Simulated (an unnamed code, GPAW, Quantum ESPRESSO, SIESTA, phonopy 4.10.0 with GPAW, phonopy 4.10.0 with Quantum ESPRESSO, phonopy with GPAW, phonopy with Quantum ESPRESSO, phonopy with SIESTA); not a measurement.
## VSe2 (P-3m1): zone-centre modes from displaced atoms

Aim: the zone-centre modes of VSe2 (P-3m1) from the forces on displaced atoms, in more than one program.

Main program and level: Quantum ESPRESSO 7.5; DFT LDA, scalar-relativistic, plane waves, JTH PAW pseudopotentials, collinear spin (first level).

## 1. Set-up

The cell holds 3 atoms: 1 V and 2 Se. Its edges and angles: a = 3.300 Å, b = 3.300 Å, c = 20.000 Å, α = 90.0°, β = 90.0°, γ = 120.0°. Vacuum lies along c.

## 2. A probe with smearing

A cheap run with smearing and empty bands tells whether the crystal has a gap and keeps its moments, which sets the smearing width and the k meshes later on.

This step: DFT LDA, scalar-relativistic, plane waves, PAW; PAW set soft_1 (unnamed code).

input.yaml

```yaml
crystal:
  lattice:
    - [3.3, 0.0, 0.0]
    - [-1.65, 2.85788, 0.0]
    - [0.0, 0.0, 20.0]
  atoms:
    - { symbol: V, position: [0.0, 0.0, 0.5], spin: 2.0 }
    - { symbol: Se, position: [0.333333, 0.666667, 0.57659] }
    - { symbol: Se, position: [0.666667, 0.333333, 0.42341] }
kpoints:
  mp_grid: { grid: [6, 6, 1] }
hamiltonian:
  xc: lda
  pseudopotentials: { kind: paw, paw: { folder: soft_1 }, xc_functional: pbe }
scf:
  occupations: { method: gaussian, width: 0.1 }
output:
  forces: true
  stress: true
  eigenvalues: true
  populations: true
magnetization:
  spin_polarized: true
```

The run is started by

```
dft run input.yaml --threads 4 --pin off --max-ram 9216MiB --backend cpu --events-out ev --progress --plain --runs-dir out
```

Numbers of over 12 decimals in the logs are rounded to 6 here.

What it wrote:

```text
Warning: the atoms were moved onto the symmetric positions of the space group found under crystal.symmetry.tolerance 1.0e-5 (fractional; no operation is sought that the atoms, as they stand in a round, miss by more than twice it, and no atom is moved by as much as it), and the run uses the moved positions. Before a round's move an operation carried an atom to 3.30e-6 Å from where it should land, the largest such dist [...]
Engine: dft, aarch64-unknown-linux-gnu
Pseudopotentials: kind: paw
Pseudopotential: V, paw, valence charge 13, recommended cutoff 420 eV (normal), soft_1/V.paw
Pseudopotential: Se, paw, valence charge 16, recommended cutoff 420 eV (normal), soft_1/Se.paw
Functional definition: SPW92
  exchange = slater_x
  correlation = pw_c
Crystal: 3 atoms, lattice volume = 188.620 Å³
Basis set: ecut = 420 eV, 3751 PW (Γ)
[...]
atom   3  Se    -0.00000000    -0.00000000    -0.13610235
  max |Σ_I F_I| component: 2.78e-17 eV/Å
--- Stress (GPa, compression-positive) ---
       -1.035816      -0.000000       0.000000
       -0.000000      -1.035816       0.000000
        0.000000       0.000000       0.356209
  P = ⅓ Tr σ = -0.5718 GPa (-5.718 kbar)
--- Band table (eV; the first three rows and the last of 14) ---
  k-point 0 ↑: bands = [... 19 lower, -2.4053, -0.4820, -0.4820, -0.2921, 0.5847, 0.5847, 3.2282, 3.2282, ... 2 higher]
  k-point 1 ↑: bands = [... 19 lower, -2.2152, -1.6922, -1.1170, -0.4878, 0.5878, 0.9012, 1.9924, 2.9341, ... 2 higher]
  k-point 2 ↑: bands = [... 19 lower, -2.8279, -2.2609, -1.4378, -0.9447, 0.6658, 0.7963, 2.3501, 2.8705, ... 2 higher]
  k-point 6 ↓: bands = [... 19 lower, -3.7296, -3.0872, -3.0872, 0.4370, 0.5742, 0.5742, 2.2581, 2.2581, ... 2 higher]
--- Löwdin populations: 3 sites ---
  site symbol       q [e]    m [muB]
     0      V     12.4195     0.0472
     1     Se     16.1899    -0.0035
     2     Se     16.1899    -0.0035
  spilling = 0.004460 (of n_electrons = 45.000000)
[key lines of the parts left out:]
SCF converged after 17 iterations
Magnetization: 0.0405 μB (22.5203 up, 22.4797 down)
Free energy (F): -13629.014574 eV
Fermi energy:    -0.295880 eV
```

Elapsed: 2.4 s, on 4 threads of Arm Neoverse V2, shared host; peak memory 0.47 GiB.

Numbers from this step:

- site moments: 0.03880, -0.002120, -0.002120 μB
- gap on the k-mesh: 0 eV
- area per atom: 3.144 Å²

No gap opens on this mesh, so smearing is kept.

## 3. The level's own cell, Quantum ESPRESSO LDA

A level has its own equilibrium cell, which is sought here; levels that aren't relaxed below take the first one's cell. Plane waves with collinear spin potentials: the basis doesn't move with the atoms and converges with the cutoff.

This step: DFT LDA, scalar-relativistic, plane waves, JTH PAW pseudopotentials, collinear spin (Quantum ESPRESSO 7.5).

relax.py

```python
import os
import numpy as np
from ase.io import read, write
from ase.calculators.espresso import Espresso, EspressoProfile
from ase.constraints import FixSymmetry
from ase.optimize import BFGS
from ase.filters import FrechetCellFilter

moments = [0.16, -0.0, -0.0]
def calculator(label):
    return Espresso(profile=EspressoProfile(command='mpirun -n 4 pw.x -nk 4', pseudo_dir=os.path.abspath('pseudo')), directory=label,
                    pseudopotentials={'V': 'V.upf', 'Se': 'Se.upf'}, kpts=(15, 15, 1),
                    input_data=dict(ecutwfc=54.0, ecutrho=270.0, occupations='smearing', smearing='fd', degauss=0.00735, conv_thr=1e-10,
                                    mixing_beta=0.4, electron_maxstep=200, tprnfor=True, tstress=True, disk_io='none'))

atoms = read('POSCAR')
atoms.set_initial_magnetic_moments(moments)
atoms.set_constraint(FixSymmetry(atoms, symprec=1e-3))
atoms.calc = calculator('relax')
opt = BFGS(FrechetCellFilter(atoms, mask=[1, 1, 0, 0, 0, 1]), trajectory='relax.traj')
if not opt.run(fmax=0.002, steps=80):
    raise RuntimeError('relaxation not converged')
print('cell', atoms.cell.cellpar().round(4), 'volume per atom', round(atoms.get_volume() / len(atoms), 4))
```

POSCAR

```
V  Se
 1.0000000000000000
     3.2999999999999998    0.0000000000000000    0.0000000000000000
    -1.6499999999999999    2.8578800000000002    0.0000000000000000
     0.0000000000000000    0.0000000000000000   20.0000000000000000
 V   Se 
   1   2
Direct
  0.0000000000000000  0.0000000000000000  0.5000000000000000
  0.3333330000000000  0.6666670000000000  0.5765900000000000
  0.6666669999999999  0.3333330000000000  0.4234100000000000
```

The run is started by

```
python relax.py
```

What it wrote:

```text
[clock times left out]
Step          Energy          fmax
BFGS:    0    -7838.037342        0.328240
BFGS:    1    -7838.041068        0.301204
BFGS:    2    -7838.064844        0.086014
BFGS:    3    -7838.065096        0.065867
BFGS:    4    -7838.065431        0.002519
BFGS:    5    -7838.065431        0.000111
cell [  3.2296   3.2296  20.      90.      90.     120.    ] volume per atom 60.2197
```

The steps of the relaxation:

```
step  energy less that of the first step (eV)  largest force (eV/Å)  volume (Å³)
   1                                   0.0000                0.1671       188.62
   2                                  -0.0037                0.1637       188.03
   3                                  -0.0275                0.0860       180.37
   4                                  -0.0278                0.0659       180.55
   5                                  -0.0281                0.0025       180.69
   6                                  -0.0281                0.0001       180.66
```

```
cell as run  before  after  change
      a (Å)   3.300  3.230  -2.1 %
      b (Å)   3.300  3.230  -2.1 %
```

The atoms that moved most (Å, along periodic axes as changes of fractional coordinates times the final cell, across vacuum about the mean position):

```
atom     dx     dy      dz  length
 Se2  0.000  0.000   0.041   0.041
 Se3  0.000  0.000  -0.041   0.041
```

Final coordinates:

```
CELL_PARAMETERS angstrom
3.22961 0.00000 0.00000
-1.61480 2.79692 0.00000
0.00000 0.00000 20.00000
ATOMIC_POSITIONS crystal
V 0.00000 0.00000 0.50000
Se 0.33333 0.66667 0.57866
Se 0.66667 0.33333 0.42134
```

Worked out from the results:

```
area per atom : 3.011 Å²
```

The cutoff is raised for this step, since the stress converges more slowly than the forces and a low one would shrink the cell.

## 4. Displaced cells, Quantum ESPRESSO LDA (own cell)

At the zone centre all cells move alike, so single atoms of the unit cell are moved, by 0.02 Å along the few directions that symmetry leaves unlike.

forces.py

```python
import os
import numpy as np
from ase.io import read, write
from ase.calculators.espresso import Espresso, EspressoProfile
from glob import glob

moments = [0.16, -0.0, -0.0]
def calculator(label):
    return Espresso(profile=EspressoProfile(command='mpirun -n 4 pw.x -nk 4', pseudo_dir=os.path.abspath('pseudo')), directory=label,
                    pseudopotentials={'V': 'V.upf', 'Se': 'Se.upf'}, kpts=(15, 15, 1),
                    input_data=dict(ecutwfc=40.0, ecutrho=200.0, occupations='smearing', smearing='fd', degauss=0.00735, conv_thr=1e-10,
                                    mixing_beta=0.4, electron_maxstep=200, tprnfor=True, tstress=False, disk_io='none'))

forces = []
for name in sorted(glob('POSCAR-*')):
    atoms = read(name, format='vasp')
    atoms.set_initial_magnetic_moments(np.repeat(moments, 1))
    atoms.calc = calculator(name.replace('POSCAR', 'disp'))
    forces.append(atoms.get_forces())
    print(name, 'energy', round(atoms.get_potential_energy(), 6), 'eV  largest force', round(float(abs(forces[-1]).max()), 5), 'eV/A', flush=True)
np.save('forces.npy', np.array(forces))
```

POSCAR

```
V  Se
 1.0000000000000000
     3.2296065654571984    0.0000000000000000    0.0000000000000000
    -1.6148032827285992    2.7969213299149440    0.0000000000000000
     0.0000000000000000    0.0000000000000000   20.0000000000000000
 V   Se 
   1   2
Direct
  0.0000000000000000  0.0000000000000000  0.5000000000000000
  0.3333333333333333  0.6666666666666666  0.5786647000000000
  0.6666666666666665  0.3333333333333333  0.4213353000000001
```

displace.py

```python
import phonopy
from phonopy.interface.calculator import read_crystal_structure, write_supercells_with_displacements

cell, info = read_crystal_structure('POSCAR', interface_mode='vasp')
cell.magnetic_moments = [0.16, -0.0, -0.0]
ph = phonopy.Phonopy(cell, supercell_matrix=[1, 1, 1], primitive_matrix='P')
ph.generate_displacements(distance=0.02, is_diagonal=False)
write_supercells_with_displacements('vasp', ph.supercell, ph.supercells_with_displacements)
ph.save('phonopy_disp.yaml')
print(len(ph.supercells_with_displacements), 'displaced supercells of', len(ph.supercell), 'atoms')
```

The run is started by

```
python displace.py
python forces.py
```

What it wrote:

```text
POSCAR-001 energy -7838.063049 eV  largest force 0.13527 eV/A
POSCAR-002 energy -7838.060351 eV  largest force 0.405 eV/A
POSCAR-003 energy -7838.063434 eV  largest force 0.0969 eV/A
POSCAR-004 energy -7838.062063 eV  largest force 0.23224 eV/A
POSCAR-005 energy -7838.062023 eV  largest force 0.2398 eV/A
```

The largest force components lie between 0.097 and 0.41 eV/Å. The forces are taken at 40 Ry, well under the cutoff of the relaxation, so they carry a larger basis error.

## 5. Force constants by phonopy, Quantum ESPRESSO LDA (own cell)

Forces over shifts give the constants, symmetry fills in the rest, and the drift of the forces is removed so that the acoustic modes vanish at Γ.

phonons.py

```python
import numpy as np
import phonopy

ph = phonopy.load('phonopy_disp.yaml', produce_fc=False, is_nac=False)
f = np.load('forces.npy')
ph.forces = f - f.mean(axis=1, keepdims=True)
ph.produce_force_constants()
ph.symmetrize_force_constants()
ph.run_qpoints([[0, 0, 0]])
print('THz', np.round(ph.qpoints.frequencies[0], 3))
ph.set_irreps([0, 0, 0], degeneracy_tolerance=0.05)
ph.show_irreps()
```

The run is started by

```
python phonons.py
```

What it wrote:

```text
THz [-0.    -0.     0.     4.419  4.419  6.458  6.551  6.551 11.336]
RuntimeError: Magnetic space group is not supported.
```

Numbers from this step:

```yaml
highest_optical_zone_centre_mode_no_lo_to_term: 378.1 cm⁻¹
lowest_optical_zone_centre_mode: 147.4 cm⁻¹
```

No LO-TO term; unit eigenvectors of the mass-weighted matrix. The modes at Γ (shares of kinetic energy by element, %):

```
mode  frequency (cm⁻¹)  V %  Se %
   1               0.0   24    76
   2               0.0   24    76
   3               0.0   24    76
   4             147.4    0   100
   5             147.4    0   100
   6             215.4    0   100
   7             218.5   76    24
   8             218.5   76    24
   9             378.1   76    24
```

Displacements in mode 5 (147.4 cm⁻¹), the largest set to 1:
```
V1   0.00  0.00  0.00
Se2 -1.00  0.02  0.00
Se3  1.00 -0.02  0.00
```

Displacements in mode 8 (218.5 cm⁻¹), the largest set to 1:
```
V1   1.00  0.00  0.00
Se2 -0.32  0.00  0.00
Se3 -0.32  0.00  0.00
```

The lowest optical mode at Γ lies at 147 cm⁻¹.

## 6. The level's own cell, GPAW LDA

A level has its own equilibrium cell, which is sought here; levels that aren't relaxed below take the first one's cell. Plane waves don't move with the atoms and converge with the cutoff; the PAW setups add fixed atomic parts.

This step: DFT LDA, scalar-relativistic, plane waves, GPAW PAW setups, collinear spin (GPAW 26.7.0).

relax.py

```python
import os
import numpy as np
from ase.io import read, write
from gpaw import GPAW, PW, FermiDirac
from ase.constraints import FixSymmetry
from ase.optimize import BFGS
from ase.filters import FrechetCellFilter

moments = [0.16, -0.0, -0.0]
def calculator(label):
    return GPAW(mode=PW(650), xc='LDA', kpts={'size': (15, 15, 1), 'gamma': True}, occupations=FermiDirac(0.1),
                convergence={'forces': 1e-4, 'density': 1e-7}, maxiter=200, txt=label + '.txt')

atoms = read('POSCAR')
atoms.set_initial_magnetic_moments(moments)
atoms.set_constraint(FixSymmetry(atoms, symprec=1e-3))
atoms.calc = calculator('relax')
opt = BFGS(FrechetCellFilter(atoms, mask=[1, 1, 0, 0, 0, 1]), trajectory='relax.traj')
if not opt.run(fmax=0.002, steps=80):
    raise RuntimeError('relaxation not converged')
print('cell', atoms.cell.cellpar().round(4), 'volume per atom', round(atoms.get_volume() / len(atoms), 4))
```

POSCAR is that of step 4.

The run is started by

```
mpirun -n 4 gpaw python relax.py
```

What it wrote:

```text
[clock times left out]
Step          Energy          fmax
BFGS:    0      -19.939711        0.010502
BFGS:    1      -19.939714        0.009322
BFGS:    2      -19.939724        0.005851
BFGS:    3      -19.939725        0.004890
BFGS:    4      -19.939726        0.000364
cell [  3.2276   3.2276  20.      90.      90.     120.    ] volume per atom 60.1463
cell [  3.2276   3.2276  20.      90.      90.     120.    ] volume per atom 60.1463
cell [  3.2276   3.2276  20.      90.      90.     120.    ] volume per atom 60.1463
cell [  3.2276   3.2276  20.      90.      90.     120.    ] volume per atom 60.1463
```

Little changed from the start: no atom moved by 0.005 Å and no cell edge by 0.1 %.

Numbers from this step:

| Property | Result |
| --- | --- |
| area per atom | 3.007 Å² |

The cutoff is raised for this step, since the stress converges more slowly than the forces and a low one would shrink the cell.

## 7. Displaced cells, GPAW LDA (own cell)

forces.py

```python
import os
import numpy as np
from ase.io import read, write
from gpaw import GPAW, PW, FermiDirac
from glob import glob
from ase.parallel import parprint, world

moments = [0.16, -0.0, -0.0]
def calculator(label):
    return GPAW(mode=PW(500), xc='LDA', kpts={'size': (15, 15, 1), 'gamma': True}, occupations=FermiDirac(0.1),
                convergence={'forces': 1e-4, 'density': 1e-7}, maxiter=200, txt=label + '.txt')

forces = []
for name in sorted(glob('POSCAR-*')):
    atoms = read(name, format='vasp')
    atoms.set_initial_magnetic_moments(np.repeat(moments, 1))
    atoms.calc = calculator(name.replace('POSCAR', 'disp'))
    forces.append(atoms.get_forces())
    parprint(name, 'energy', round(atoms.get_potential_energy(), 6), 'eV  largest force', round(float(abs(forces[-1]).max()), 5), 'eV/A', flush=True)
if world.rank == 0:
    np.save('forces.npy', np.array(forces))
```

POSCAR

```
V  Se
 1.0000000000000000
     3.2276381064533108    0.0000000000000000    0.0000000000000000
    -1.6138190282266549    2.7952166088450268    0.0000000000000000
     0.0000000000000000    0.0000000000000000   20.0000000000000000
 V   Se 
   1   2
Direct
  0.0000000000000000  0.0000000000000000  0.5000000000000000
  0.3333333333333333  0.6666666666666666  0.5787122000000000
  0.6666666666666665  0.3333333333333333  0.4212878000000000
```

displace.py is that of step 4.

The run is started by

```
python displace.py
mpirun -n 4 gpaw python forces.py
```

What it wrote:

```text
POSCAR-001 energy -19.89576 eV  largest force 0.12941 eV/A
POSCAR-002 energy -19.892937 eV  largest force 0.39987 eV/A
POSCAR-003 energy -19.89611 eV  largest force 0.09496 eV/A
POSCAR-004 energy -19.894504 eV  largest force 0.23074 eV/A
POSCAR-005 energy -19.894845 eV  largest force 0.2387 eV/A
```

Worked out from the results:

```
net force left over, by displaced cell : 0, 4.00e-5, 0, 1.00e-5, 0 eV/Å
```

The largest force components lie between 0.095 and 0.40 eV/Å.

## 8. From forces to phonons, GPAW LDA (own cell)

phonons.py is that of step 5.

The run is started by

```
python phonons.py
```

What it wrote:

```text
THz [-0.     0.     0.     4.402  4.402  6.407  6.407  6.457 11.264]
RuntimeError: Magnetic space group is not supported.
```

Numbers from this step:

```yaml
highest_optical_zone_centre_mode_no_lo_to_term: 375.7 cm⁻¹
lowest_optical_zone_centre_mode: 146.8 cm⁻¹
```

No LO-TO term; unit eigenvectors of the mass-weighted matrix. Modes at Γ, with each element's share of the kinetic energy:

```
mode  frequency (cm⁻¹)  V %  Se %
   1               0.0   24    76
   2               0.0   24    76
   3               0.0   24    76
   4             146.8    0   100
   5             146.8    0   100
   6             213.7   76    24
   7             213.7   76    24
   8             215.4    0   100
   9             375.7   76    24
```

The highest optical mode goes from 378.1 cm⁻¹ in the first level to 375.7 cm⁻¹, in a cell 0.1 % smaller.

## 9. The two compared: Quantum ESPRESSO LDA JTH PAW 40 (own cell) and GPAW LDA 500 (own cell)

Modes are matched by rank at each shared wavevector, so modes of unlike symmetry can be paired where their order differs.

Numbers from this step:

```yaml
root_mean_square_difference: 2.65 cm⁻¹
largest_difference: 4.8 cm⁻¹
```

Mode numbers are those of the first run; the acoustic modes at Γ are left out. Frequencies side by side, by row:

```
q (reciprocal lattice)  mode  Quantum ESPRESSO LDA JTH PAW 40 (own cell) (cm⁻¹)  GPAW LDA 500 (own cell) (cm⁻¹)
                 0 0 0     4                                              147.4                           146.8
                 0 0 0     5                                              147.4                           146.8
                 0 0 0     6                                              215.4                           213.7
                 0 0 0     7                                              218.5                           213.7
                 0 0 0     8                                              218.5                           215.4
                 0 0 0     9                                              378.1                           375.7
```

The largest difference on the solved modes is 4.8 cm⁻¹, 1.3 % of the first level's highest frequency, between 219 and 214 cm⁻¹ as paired by rank.

[end of part 1 of 2]

[Host names and launcher messages were left out of these logs when they were recorded.]

[Logs are printed without paths, hosts, clocks, repeated set-up lines and the standing remarks that a program may print on its own settings, such as how far it seeks lower states.]

[Hosts, paths, dates, database ids (printed as entryN), source tags and the programs' standing remarks are cut or masked in the printed files.]
